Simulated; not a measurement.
# 1 ML Cr on Nb(001), 2 substrate layers: parallel and opposed starts

Aim: find out whether 1 ML Cr on Nb(001), 2 substrate layers carries moments, and which collinear order costs least.

Main program and level: unnamed code; LDA; plane-wave spin-polarised DFT, collinear, PAW, self-consistent single point; PAW set soft_1.

### 1. Set-up

The cell holds 3 atoms: 2 Nb and 1 Cr. Its edges and angles: a = 3.328 Å, b = 3.328 Å, c = 17.030 Å, α = 90.0°, β = 90.0°, γ = 90.0°. pseudomorphic film on a typed substrate lattice, hard-sphere layer spacings, unrelaxed, 14 A of vacuum. Vacuum lies along c.

### 2. Start 1: ferro +

The density is converged from the given moments; the state reached depends on that start.

All moments start parallel, the simplest order.

input.yaml

```yaml
crystal:
  lattice:
    - [3.3279, 0.0, 0.0]
    - [0.0, 3.3279, 0.0]
    - [0.0, 0.0, 17.030152]
  atoms:
    - { symbol: Nb, position: [0.0, 0.0, 0.411036] }
    - { symbol: Nb, position: [0.5, 0.5, 0.508742] }
    - { symbol: Cr, position: [0.0, 0.0, 0.588964], spin: 2.5 }
magnetization:
  spin_polarized: true
kpoints:
  mp_grid: { grid: [10, 10, 1] }
hamiltonian:
  xc: lda
  pseudopotentials: { kind: paw, paw: { folder: soft_1 }, xc_functional: pbe }
scf:
  occupations: { method: fermi_dirac, width: 0.1 }
  lower_state_search: "off"
checkpoint:
  write: ground.run
  compress: false
  write_wavefunctions: false
  write_every: 100000
```

Launch:

```console
$ dft run input.yaml --threads 4 --pin off --max-ram 8192MiB --backend cpu --events-out ev --progress --plain --runs-dir out
```

Numbers of over 12 decimals in the logs are rounded to 6 here.

The program printed:

```text
Engine: dft, aarch64-unknown-linux-gnu
Pseudopotentials: kind: paw
Pseudopotential: Nb, paw, valence charge 13, recommended cutoff 420 eV (normal), soft_1/Nb.paw
Pseudopotential: Cr, paw, valence charge 14, recommended cutoff 420 eV (normal), soft_1/Cr.paw
Functional definition: SPW92
  exchange = slater_x
  correlation = pw_c
Crystal: 3 atoms, lattice volume = 188.608 Å³
Basis set: ecut = 420 eV, 3721 PW (Γ)
Bands: 26, of which v1, the nominal top of the filled ones, is band 20 counted from 1 (19 counted from 0)
Symmetry: 8 space group operations
Space group: P4mm (ITA 99), of the structure as read, at distance tolerance 5.7e-5 Å
Magnetic group: BNS 99.163 (UNI 823), of the structure as read, at distance tolerance 5.7e-5 Å
k-points: 21 of 100
Non-local potential: Nb, projectors of the file, l = 0: 3, l = 1: 2, l = 2: 2, l = 3: 1
Non-local potential: Cr, projectors of the file, l = 0: 3, l = 1: 2, l = 2: 3, l = 3: 1
PAW form: soft (Blöchl's): semilocal exchange-correlation on the pseudo side does not see the compensation charge
PAW frozen core: Nb, regenerated for the run's functional, and the local potential with it (the file was generated under x = pbe(κ = 0.804, μ = 0.219515), c = pbe(β = 0.066725))
PAW frozen core: Cr, regenerated for the run's functional, and the local potential with it (the file was generated under x = pbe(κ = 0.804, μ = 0.219515), c = pbe(β = 0.066725))
PAW one-centre angular grid: Nb, 590 points (default); XC on 64 Gauss nodes
PAW one-centre angular grid: Cr, 590 points (default); XC on 64 Gauss nodes
Initial density: superposition of atomic densities (neutral atoms: chi_scale 0, normalization atom)
Starting moments: Σ|m| = 2.5 μB on 1 of 3 sites
Initial wavefunctions: pseudopotential atomic-orbital guess
Functional: x = slater, c = lda
SCF iter   1: F=—  HF=-12208.124447 eV  |F-HF|=—  |Δ(HF+E_count)|=         —  Δρ=8.16e-2 (↑8.16e-2 ↓2.95e-2)  dr2=4.16e1  dr2_m=1.81e0  M=1.167 μB ∫|m|=1.814 μB  β_m=0.30  ethr=3.10e-3  ⟨swp⟩=7.4  Hψ=5174  notcnv=0
preconditioner: auto → LDOS  [metal: Δε(μ)=0.032 eV  Ē_g=3.772 eV  σ=0.100 eV  W_gap=0.08  n_scr=30 (ndim 8)  ℏωp=10.8 eV  f_vac=0.580  D(μ)=4.16/eV (n_scr^D=22)]
spin=Collinear: LDOS preconditioning applied to the charge; magnetization (m = ρ↑ − ρ↓) channel mixes plain (no charge-response kernel on spin).
SCF iter   2: F=—  HF=-12204.404823 eV  |F-HF|=—  |Δ(HF+E_count)|=    3.72e0  Δρ=3.68e-2 (↑3.68e-2 ↓1.87e-2)  dr2=1.08e1  dr2_m=2.97e-1  M=1.468 μB ∫|m|=2.303 μB  β_m=0.30  ethr=3.10e-3  ⟨swp⟩=3.1  Hψ=2605  notcnv=0
SCF iter   3: F=—  HF=-12203.363983 eV  |F-HF|=—  |Δ(HF+E_count)|=    1.04e0  Δρ=9.94e-3 (↑9.94e-3 ↓9.38e-3)  dr2=1.28e0  dr2_m=3.86e-2  M=1.887 μB ∫|m|=2.767 μB  β_m=1.00  ethr=3.10e-3  ⟨swp⟩=3.9  Hψ=2709  notcnv=0
SCF iter   4: F=—  HF=-12203.465034 eV  |F-HF|=—  |Δ(HF+E_count)|=   1.01e-1  Δρ=1.70e-2 (↑1.70e-2 ↓1.04e-2)  dr2=2.40e0  dr2_m=2.93e-2  M=1.642 μB ∫|m|=2.827 μB  β_m=0.30  ethr=3.10e-3  ⟨swp⟩=2.4  Hψ=1987  notcnv=0
SCF iter   5: F=—  HF=-12203.309909 eV  |F-HF|=—  |Δ(HF+E_count)|=   1.55e-1  Δρ=5.33e-3 (↑2.06e-3 ↓5.33e-3)  dr2=1.35e-1  dr2_m=9.52e-3  M=1.827 μB ∫|m|=3.012 μB  β_m=1.00  ethr=3.10e-3  ⟨swp⟩=2.2  Hψ=1537  notcnv=0
SCF iter   6: F=—  HF=-12203.314054 eV  |F-HF|=—  |Δ(HF+E_count)|=   4.15e-3  Δρ=4.67e-3 (↑4.67e-3 ↓1.78e-3)  dr2=3.08e-2  dr2_m=1.70e-2  M=1.923 μB ∫|m|=3.176 μB  β_m=1.00  ethr=3.38e-4  ⟨swp⟩=1.9  Hψ=1474  notcnv=0
SCF iter   7: F=—  HF=-12203.315882 eV  |F-HF|=—  |Δ(HF+E_count)|=   1.83e-3  Δρ=2.65e-3 (↑2.65e-3 ↓7.18e-4)  dr2=1.66e-2  dr2_m=3.85e-3  M=1.966 μB ∫|m|=3.259 μB  β_m=1.00  ethr=7.69e-5  ⟨swp⟩=1.7  Hψ=1197  notcnv=0
SCF iter   8: F=—  HF=-12203.322900 eV  |F-HF|=—  |Δ(HF+E_count)|=   7.02e-3  Δρ=9.81e-4 (↑7.00e-4 ↓9.81e-4)  dr2=5.85e-3  dr2_m=1.29e-4  M=1.961 μB ∫|m|=3.289 μB  β_m=1.00  ethr=4.15e-5  ⟨swp⟩=2.1  Hψ=1536  notcnv=0
SCF iter   9: F=—  HF=-12203.329729 eV  |F-HF|=—  |Δ(HF+E_count)|=   6.83e-3  Δρ=1.96e-3 (↑1.96e-3 ↓5.43e-4)  dr2=7.53e-3  dr2_m=2.57e-3  M=2.005 μB ∫|m|=3.344 μB  β_m=1.00  ethr=1.46e-5  ⟨swp⟩=2.0  Hψ=1393  notcnv=0
SCF iter  10: F=—  HF=-12203.332027 eV  |F-HF|=—  |Δ(HF+E_count)|=   2.30e-3  Δρ=5.27e-4 (↑5.27e-4 ↓3.71e-4)  dr2=1.75e-4  dr2_m=3.42e-4  M=2.015 μB ∫|m|=3.371 μB  β_m=1.00  ethr=1.46e-5  ⟨swp⟩=1.5  Hψ=1193  notcnv=0
[...]
spin-set hold released at iteration 13 (site moments contracting): the magnetisation degrees of freedom join the quasi-Newton model from the next iteration; the mixer history was flushed
[...]
SCF iter  23: F=-12203.340634 eV  HF=-12203.340634 eV  |F-HF|=3.25e-8  |Δ(HF+E_count)|=   2.23e-9  Δρ=2.19e-6 (↑2.19e-6 ↓6.89e-7)  dr2=3.34e-8  dr2_m=1.04e-9  M=2.100 μB ∫|m|=3.514 μB  β_m=1.00  ethr=1.00e-12  ⟨swp⟩=1.0  Hψ=3727  notcnv=0  κ⁻¹=1.0e0(r=1)
iter 24 met the thresholds in force, and the SCF goes on: an eigenvalue changes by 29.57 meV, over its tolerance of 1.00 meV (output.eigenvalues, Limitations)
SCF iter  24: F=-12203.340634 eV  HF=-12203.340634 eV  |F-HF|=9.20e-8  |Δ(HF+E_count)|=  9.13e-10  Δρ=1.29e-6 (↑1.27e-6 ↓1.29e-6)  dr2=9.44e-8  dr2_m=4.38e-10  M=2.100 μB ∫|m|=3.514 μB  β_m=1.00  ethr=1.00e-12  ⟨swp⟩=1.0  Hψ=3520  notcnv=0  κ⁻¹=2.0e-2(r=2)
iter 25 met the thresholds in force, and the SCF goes on: an eigenvalue changes by 1.41 meV, over its tolerance of 1.00 meV (output.eigenvalues, Limitations)
SCF iter  25: F=-12203.340634 eV  HF=-12203.340634 eV  |F-HF|=2.19e-9  |Δ(HF+E_count)|=   2.03e-9  Δρ=7.04e-7 (↑7.04e-7 ↓3.06e-7)  dr2=2.49e-9  dr2_m=2.15e-10  M=2.100 μB ∫|m|=3.514 μB  β_m=1.00  ethr=1.00e-12  ⟨swp⟩=1.0  Hψ=3938  notcnv=0  κ⁻¹=1.6e-3(r=3)
iter 26 met the thresholds in force, and the SCF goes on: an eigenvalue changes by 2.93 meV, over its tolerance of 1.00 meV (output.eigenvalues, Limitations)
SCF iter  26: F=-12203.340634 eV  HF=-12203.340634 eV  |F-HF|=3.10e-9  |Δ(HF+E_count)|=  1.02e-10  Δρ=5.21e-7 (↑2.61e-7 ↓5.21e-7)  dr2=3.44e-9  dr2_m=1.47e-10  M=2.100 μB ∫|m|=3.514 μB  β_m=1.00  ethr=1.00e-12  ⟨swp⟩=1.0  Hψ=3445  notcnv=0  κ⁻¹=2.6e-4(r=4)
iter 27 met the thresholds in force, and the SCF goes on: an eigenvalue changes by 1.07 meV, over its tolerance of 1.00 meV (output.eigenvalues, Limitations)
SCF iter  27: F=-12203.340634 eV  HF=-12203.340634 eV  |F-HF|=2.87e-10  |Δ(HF+E_count)|=  8.00e-11  Δρ=2.64e-7 (↑1.47e-7 ↓2.64e-7)  dr2=3.85e-10  dr2_m=4.95e-11  M=2.100 μB ∫|m|=3.514 μB  β_m=1.00  ethr=1.00e-12  ⟨swp⟩=1.0  Hψ=3079  notcnv=0  κ⁻¹=1.6e-4(r=5)
SCF iter  28: F=-12203.340634 eV  HF=-12203.340634 eV  |F-HF|=8.37e-11  |Δ(HF+E_count)|=  6.55e-11  Δρ=9.60e-8 (↑9.60e-8 ↓5.97e-8)  dr2=9.73e-11  dr2_m=3.47e-12  M=2.100 μB ∫|m|=3.514 μB  ethr=1.00e-12  ⟨swp⟩=1.0  Hψ=3201  notcnv=0
SCF 1 converged in 28 iterations: F = -12203.340634 eV  dr2 = 9.73e-11
  greatest PAW one-centre occupation: 1.001 electrons in one spin orbital (limit 2), on the Cr atom at site 2 (counted from 0), in its partial waves of l = 0
SCF converged after 28 iterations
an eigenvalue changed by more than its tolerance at an iteration that met the thresholds in force, so the SCF went on 7 times, its first undamped step at iteration 22: the last check found none over its tolerance
Magnetization: 2.0998 μB (21.0499 up, 18.9501 down)
Absolute magnetization: 3.5138 μB (∫|ρ↑−ρ↓|, with the PAW one-centre terms)
Spin contamination: 0.5762 ħ² per cell (⟨S²⟩ above its minimum at these occupations)
Per-site moments (μB) at R_I (Å): [(-0.203431, 1.188843), (-0.337182, 1.122420), (2.518680, 1.122420)]
Free energy (F): -12203.340634 eV
Harris-Foulkes:  -12203.340634 eV  (|F-HF|=8.37e-11)
Internal energy: -12203.170551 eV  (E = F + TS)
E sigma→0 (E₀):  -12203.255593 eV
Entropy (-TS):   -0.170082 eV (-56.694 meV/atom)
Fermi energy:    1.744182 eV
--- Per-component energies (eV) ---
  E_band       = -939.552915
  E_kinetic    = 1036.916001
  E_local      = -22968.776870  (includes V_loc(G=0)·N_el)
  E_nonlocal   = 252.393583
  E_hartree    = 10897.525178
  E_xc         = -435.623841
  E_vxc        = -536.322099  (∫ρ·V_xc dr)
  E_paw        = -7115.825630  (= ΣΔE_a)
  E_vpaw       = -518.815373  (= ΣTr[D̂ρ^β])
  E_aug_tail   = 0.000907  (compensation charges beyond the density's cutoff)
  E_ewald      = 6129.003608
  E_core_change = 1.216513  (= ΣΔE_core)
  E_smearing   = -0.170082  (= −TS)
  E_closure    = -0.000000  (closes the sum)
  Σ components = -12203.340634   (vs F -12203.340634, Δ=0.00e0)
```

Wall time 10 s (4 threads of Arm Neoverse V2, shared host); peak memory 0.45 GiB; 39 s of CPU time.

Site moment by atom:

| atom | site moment (μB) |
| --- | --- |
| Nb1 | -0.20 |
| Nb2 | -0.34 |
| Cr3 | 2.52 |

The run ends ferromagnetic, with moments up to 2.52 μB.

### 3. Start 2: antiferro q=(1/2,1/2,0) +−

Wavevectors q are in fractions of the reciprocal vectors of the first cell as typed.

Opposed moments come next; the k mesh has the same density, so that energies compare.

The cell is doubled to 6 atoms to hold this order.

input.yaml, the sections that differ from step 2:

```yaml
crystal:
  lattice:
    - [6.6558, 0.0, 0.0]
    - [3.3279, 3.3279, 0.0]
    - [0.0, 0.0, 17.030152]
  atoms:
    - { symbol: Nb, position: [0.0, 0.0, 0.411036] }
    - { symbol: Nb, position: [0.5, 0.0, 0.411036] }
    - { symbol: Nb, position: [0.0, 0.5, 0.508742] }
    - { symbol: Nb, position: [0.5, 0.5, 0.508742] }
    - { symbol: Cr, position: [0.0, 0.0, 0.588964], spin: 2.5 }
    - { symbol: Cr, position: [0.5, 0.0, 0.588964], spin: -2.5 }
kpoints:
  mp_grid: { grid: [5, 10, 1] }
# magnetization, hamiltonian, scf, checkpoint: as in step 2
```

The program printed:

```text
[...]
Crystal: 6 atoms, lattice volume = 377.215 Å³
Basis set: ecut = 420 eV, 7361 PW (Γ)
Bands: 51, of which v1, the nominal top of the filled ones, is band 40 counted from 1 (39 counted from 0)
Symmetry: 8 space group operations
[...]
k-points: 12 of 50
[...]
Starting moments: Σ|m| = 5 μB on 2 of 6 sites
Starting magnetic order: antiferromagnet; a translation exchanges its spin sublattices: spin-degenerate at every k-point
[...]
the translation (0.5, 0, 0) carries every atom to within crystal.symmetry.tolerance of an atom of its element with the starting moment reversed, but both spin channels are solved: the dense FFT box has an odd point count along it
SCF iter   1: F=—  HF=-24416.121786 eV  |F-HF|=—  |Δ(HF+E_count)|=         —  Δρ=6.41e-2 (↑6.41e-2 ↓6.41e-2)  dr2=8.97e1  dr2_m=4.04e0  M=-0.000 μB ∫|m|=3.050 μB  β_m=0.30  ethr=3.10e-3  ⟨swp⟩=10.2  Hψ=5634  notcnv=0
[...]
SCF iter  24: F=-24406.439597 eV  HF=-24406.439597 eV  |F-HF|=9.18e-9  |Δ(HF+E_count)|=   4.61e-9  Δρ=4.76e-7 (↑4.01e-7 ↓4.76e-7)  dr2=9.73e-9  dr2_m=7.02e-11  M=-0.000 μB ∫|m|=6.198 μB  ethr=2.22e-12  ⟨swp⟩=3.0  Hψ=2645  notcnv=0
SCF 1 converged in 24 iterations: F = -24406.439597 eV  dr2 = 9.73e-9
[...]
SCF converged after 24 iterations
[...]
Magnetization: -0.0000 μB (40.0000 up, 40.0000 down)
Absolute magnetization: 6.2068 μB (∫|ρ↑−ρ↓|, with the PAW one-centre terms)
[...]
Per-site moments (μB) at R_I (Å): [(-0.168172, 1.188843), (0.168171, 1.188843), (6.106586005357054e-8, 1.122420), (6.106586007308488e-8, 1.122420), (2.470341, 1.122420), (-2.470342, 1.122420)]
Free energy (F): -24406.439597 eV
[...]
Internal energy: -24406.042259 eV  (E = F + TS)
E sigma→0 (E₀):  -24406.240928 eV
Entropy (-TS):   -0.397338 eV (-66.223 meV/atom)
Fermi energy:    1.706596 eV
[...]
```

Wall time 19 s (4 threads); peak memory 0.86 GiB; 72 s of CPU time.

Site moment by atom:

| atom | site moment (μB) |
| --- | --- |
| Nb1 | -0.17 |
| Nb2 | 0.17 |
| Nb3 | 0.00 |
| Nb4 | 0.00 |
| Cr5 | 2.47 |
| Cr6 | -2.47 |

The run ends antiferromagnetic, with moments up to 2.47 μB, 40.3 meV an atom above the first run in free energy.

### 4. Run 3 (antiferro q=(0,1/2,0) +−)

The density is converged from the given moments; the state reached depends on that start.

This order needs a doubled cell of 6 atoms.

This run holds the same structure in another cell (a 6.656 → 3.328 Å, b 4.706 → 6.656 Å, γ 45.0 → 90.0°).

input.yaml, the sections that differ from step 3:

```yaml
crystal:
  lattice:
    - [3.3279, 0.0, 0.0]
    - [0.0, 6.6558, 0.0]
    - [0.0, 0.0, 17.030152]
  atoms:
    - { symbol: Nb, position: [0.0, 0.0, 0.411036] }
    - { symbol: Nb, position: [0.0, 0.5, 0.411036] }
    - { symbol: Nb, position: [0.5, 0.25, 0.508742] }
    - { symbol: Nb, position: [0.5, 0.75, 0.508742] }
    - { symbol: Cr, position: [0.0, 0.0, 0.588964], spin: 2.5 }
    - { symbol: Cr, position: [0.0, 0.5, 0.588964], spin: -2.5 }
kpoints:
  mp_grid: { grid: [10, 5, 1] }
# magnetization, hamiltonian, scf, checkpoint: as in step 3
```

The program printed:

```text
[...]
Crystal: 6 atoms, lattice volume = 377.215 Å³
Basis set: ecut = 420 eV, 7393 PW (Γ)
Bands: 51, of which v1, the nominal top of the filled ones, is band 40 counted from 1 (39 counted from 0)
Symmetry: 4 space group operations
[...]
k-points: 18 of 50
[...]
Starting moments: Σ|m| = 5 μB on 2 of 6 sites
[...]
Per-site moments (μB) at R_I (Å): [(-0.257498, 1.188843), (0.257498, 1.188843), (3.294832849110267e-8, 1.122420), (3.29483285222274e-8, 1.122420), (2.546685, 1.122420), (-2.546685, 1.122420)]
Free energy (F): -24406.619901 eV
[...]
Internal energy: -24406.288313 eV  (E = F + TS)
E sigma→0 (E₀):  -24406.454107 eV
Entropy (-TS):   -0.331588 eV (-55.265 meV/atom)
Fermi energy:    1.747227 eV
[...]
[key lines of the parts left out:]
SCF converged after 28 iterations
Magnetization: 0.0000 μB (40.0000 up, 40.0000 down)
```

Wall time 38 s (4 threads); peak memory 0.88 GiB.

Site moment by atom:

| atom | site moment (μB) |
| --- | --- |
| Nb1 | -0.26 |
| Nb2 | 0.26 |
| Nb3 | 0.00 |
| Nb4 | 0.00 |
| Cr5 | 2.55 |
| Cr6 | -2.55 |

The run ends antiferromagnetic, with moments up to 2.55 μB, 10.2 meV an atom above the first run in free energy.

### 5. Energies of the orders

Lowest of the starts tried; no proof of the ground state. Ranking, by row:

| typed order | final state | order kept | energy over the lowest (meV an atom) | energy (meV a magnetic atom) | largest moment (μB) | net moment (μB a cell) | atoms |
| --- | --- | --- | --- | --- | --- | --- | --- |
| ferro + | ferromagnetic | yes | 0 | 0 | 2.519 | 2.1 | 3 |
| antiferro q=(0,1/2,0) +- | antiferromagnetic | yes | 10.23 | 30.68 | 2.547 | 0 | 6 |
| antiferro q=(1/2,1/2,0) +- | antiferromagnetic | yes | 40.28 | 120.8 | 2.47 | 0 | 6 |

### 6. Against a Heisenberg model

Couplings from a run on the lowest state (constrained moments), for some of the shells:

| pair | distance (Å) | mean J (meV) | range within the shell (meV) |
| --- | --- | --- | --- |
| Cr–Cr | 3.33 | 9.62 | 0 |
| Cr–Cr | 4.71 | -4.28 | 0 |

With E = −Σ J e·e over ordered pairs, summed pair by pair out to 6.66 Å, the orders cost (meV a magnetic atom):

| typed order | self-consistent | from the couplings |
| --- | --- | --- |
| ferro + | 0.0 | 0.0 |
| antiferro q=(0,1/2,0) +- | 30.7 | 4.3 |
| antiferro q=(1/2,1/2,0) +- | 120.8 | 77.0 |

### 7. Summary of results

- lowest state found: ferromagnetic (typed ferro +)
- largest site moment in that state: 2.52 μB
- net moment a cell in that state: 2.1 μB
- next state: antiferromagnetic, 30.7 meV a magnetic atom higher

**Reading.** Of the runs that finished, the ferromagnetic state from the start «ferro +» lies lowest, with moments up to 2.52 μB, 31 meV a magnetic atom below the next, an antiferromagnetic state. The moments on Cr change by no more than 3 % between the orders, so they keep their size. The couplings rank the orders as the self-consistent runs do; the largest miss is 43.8 meV, on an order at 121 meV.

To bear in mind: Only free energies at a smearing of 0.1 eV are compared; with states at the Fermi level the differences shift at zero width. Only the starts of this study were tried, which is no proof of the ground state: further patterns and wavevectors are not in the ranking. The self-consistent state leaves out spin–orbit coupling, though moments sit on 4d or 5d atoms. The program's own search for lower states was off in the run that this rests on.

[Logs and program files are shortened in this print: banners, set-up blocks, solver, clock and traceback lines can be left out without a mark of their own.]

[Logs are printed without paths, hosts, clocks, repeated set-up lines and the standing remarks that a program may print on its own settings, such as how far it seeks lower states.]

[Hosts, paths, dates, database ids (printed as entryN), source tags and the programs' standing remarks are cut or masked in the printed files.]

[Where a cell is said to come from a database of computed structures, the database is the Materials Project.]
